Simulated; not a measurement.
**CuSe in the rock-salt structure: does it carry moments?**

Several magnetic starts are tried on CuSe in the rock-salt structure.

Calculated with an electronic-structure code; LDA with U = 4.8 eV on Cu d; plane waves, collinear spin, no spin–orbit coupling.

Most raw output is cut from this account.

## (1) Set-up

Symmetry: Fm-3m, No. 225, cubic system. Conventional cell: a = 5.077 Å, b = 5.077 Å, c = 5.077 Å, α = 90.00°, β = 90.00°, γ = 90.00°. Nearest to Cu lie 6 Se at 2.54 Å. Se has 6 Cu at 2.54 Å nearest. rocksalt prototype, lattice guessed from radii. Farther neighbours and most contacts between anions are not listed.

Structure file:

```cif
data_structure
_symmetry_space_group_name_H-M 'Fm-3m'
_symmetry_Int_Tables_number 225
_cell_length_a 5.0768
_cell_length_b 5.0768
_cell_length_c 5.0768
_cell_angle_alpha 90.000
_cell_angle_beta 90.000
_cell_angle_gamma 90.000
_cell_volume 130.85
loop_
_atom_site_label
_atom_site_type_symbol
_atom_site_symmetry_multiplicity
_atom_site_Wyckoff_symbol
_atom_site_fract_x
_atom_site_fract_y
_atom_site_fract_z
_atom_site_occupancy
Cu1 Cu 4 a 0.00000 0.00000 0.00000 1
Se1 Se 4 b 0.50000 0.00000 0.00000 1
```

This cell was built for the study (rocksalt prototype, lattice guessed from radii), not taken from an experiment; the compound need not form in this structure.

The cell was relaxed beforehand under PBEsol with U = 6 eV on Cu d, from parallel moments.

## (2) Probe run

One run in the crystal's own cell, under LDA with U = 4.8 eV on Cu d, shows which elements keep a moment. Transition or f elements with 0.3 μB or more enter the spin model; moments induced on other atoms do not.

Input file input.yaml:

```yaml
crystal:
  lattice:
    - [0.0, 2.5384081008, 2.5384081008]
    - [2.5384081008, 0.0, 2.5384081008]
    - [2.5384081008, 2.5384081008, 0.0]
  atoms:
    - { symbol: Cu, position: [0.0, 0.0, 0.0], spin: 1.0 }
    - { symbol: Se, position: [0.5, 0.5, 0.5] }
magnetization:
  spin_polarized: true
kpoints:
  mp_grid: { grid: [9, 9, 9] }
hamiltonian:
  xc: lda
  hubbard: { sites: [{ species: Cu, l: d, u_eff: 4.8 }] }
scf:
  occupations: { method: fermi_dirac, width: 0.05 }
output:
  eigenvalues: true
```

Run with:

```bash
$ dft run input.yaml --threads 1 --pin off --max-ram 3072MiB --backend cpu --events-out ev --progress --plain --runs-dir out
```

It took 4.8 s on 1 thread of Intel Xeon Platinum 8375C at 2.90GHz (Ice Lake), shared host; peak memory 0.39 GiB.

No atom keeps a moment above 0.05 μB.

The run ends non-magnetic; no element reaches 0.3 μB.

## (3) Parallel start

The parallel start is run again with a narrower occupation width, which is kinder to small moments.

Edit input.yaml of step 2 so:

```diff
@@ -16,3 +16,3 @@
 scf:
-  occupations: { method: fermi_dirac, width: 0.05 }
+  occupations: { method: fermi_dirac, width: 0.04 }
 output:
```

Wall time 3.5 s (1 thread); peak memory 0.39 GiB.

No atom keeps a moment above 0.05 μB.

The run ends non-magnetic.

## (4) Compensated q=(0,0,1/2) +− start

Some crystals lose a parallel moment but keep an opposed one, so this pattern is tried.

input.yaml, the sections that differ from step 3:

```yaml
crystal:
  lattice:
    - [0.0, 2.5384081008, 2.5384081008]
    - [2.5384081008, 0.0, 2.5384081008]
    - [5.0768162015, 5.0768162015, 0.0]
  atoms:
    - { symbol: Cu, position: [0.0, 0.0, 0.0], spin: 1.0 }
    - { symbol: Cu, position: [0.0, 0.0, 0.5], spin: -1.0 }
    - { symbol: Se, position: [0.5, 0.5, 0.25] }
    - { symbol: Se, position: [0.5, 0.5, 0.75] }
kpoints:
  mp_grid: { grid: [10, 10, 5] }
output:
  eigenvalues: true
  write_density: true
  write_potential: true
  elf: true
  volumetric_format: npy
# magnetization, hamiltonian, scf: as in step 3
```

It took 11 s on 1 thread; peak memory 0.58 GiB.

No atom keeps a moment above 0.05 μB.

The run ends non-magnetic.

## (5) Compensated q=(0,1/2,1/2) +− start

This run holds the same structure in another cell (b 3.590 → 7.180 Å, c 7.180 → 6.218 Å, α 60.0 → 30.0°, β 60.0 → 54.7°).

input.yaml, the sections that differ from step 4:

```yaml
crystal:
  lattice:
    - [0.0, 2.5384081008, 2.5384081008]
    - [5.0768162015, 0.0, 5.0768162015]
    - [5.0768162015, 2.5384081008, 2.5384081008]
  atoms:
    - { symbol: Cu, position: [0.0, 0.0, 0.0], spin: 1.0 }
    - { symbol: Cu, position: [0.0, 0.5, 0.0], spin: -1.0 }
    - { symbol: Se, position: [0.5, 0.0, 0.5] }
    - { symbol: Se, position: [0.5, 0.5, 0.5] }
kpoints:
  mp_grid: { grid: [9, 9, 9] }
output:
  eigenvalues: true
# magnetization, hamiltonian, scf: as in step 4
```

It took 15 s on 1 thread; peak memory 0.65 GiB.

No atom keeps a moment above 0.05 μB.

The run ends non-magnetic.

## (6) What came out

```yaml
start_parallel: non-magnetic
start_compensated_q_0_0_1_over_2: non-magnetic
start_compensated_q_0_1_over_2_1_over_2: non-magnetic
```

In words: CuSe in the rock-salt structure keeps no moment at this level from any start that finished. In an undistorted cell degenerate orbitals stay equally filled, which can quench a moment that a distorted cell would keep. The cell was built from a prototype and relaxed; a distortion that needs a larger cell, or another structure that the compound may prefer, is not captured.

[Logs and program files are shortened in this print: banners, set-up blocks, solver, clock and traceback lines can be left out without a mark of their own.]

[Logs are printed without paths, hosts, clocks, repeated set-up lines and the standing remarks that a program may print on its own settings, such as how far it seeks lower states.]

[Hosts, paths, dates, database ids (printed as entryN), source tags and the programs' standing remarks are cut or masked in the printed files.]

[Where a cell is said to come from a database of computed structures, the database is the Materials Project.]
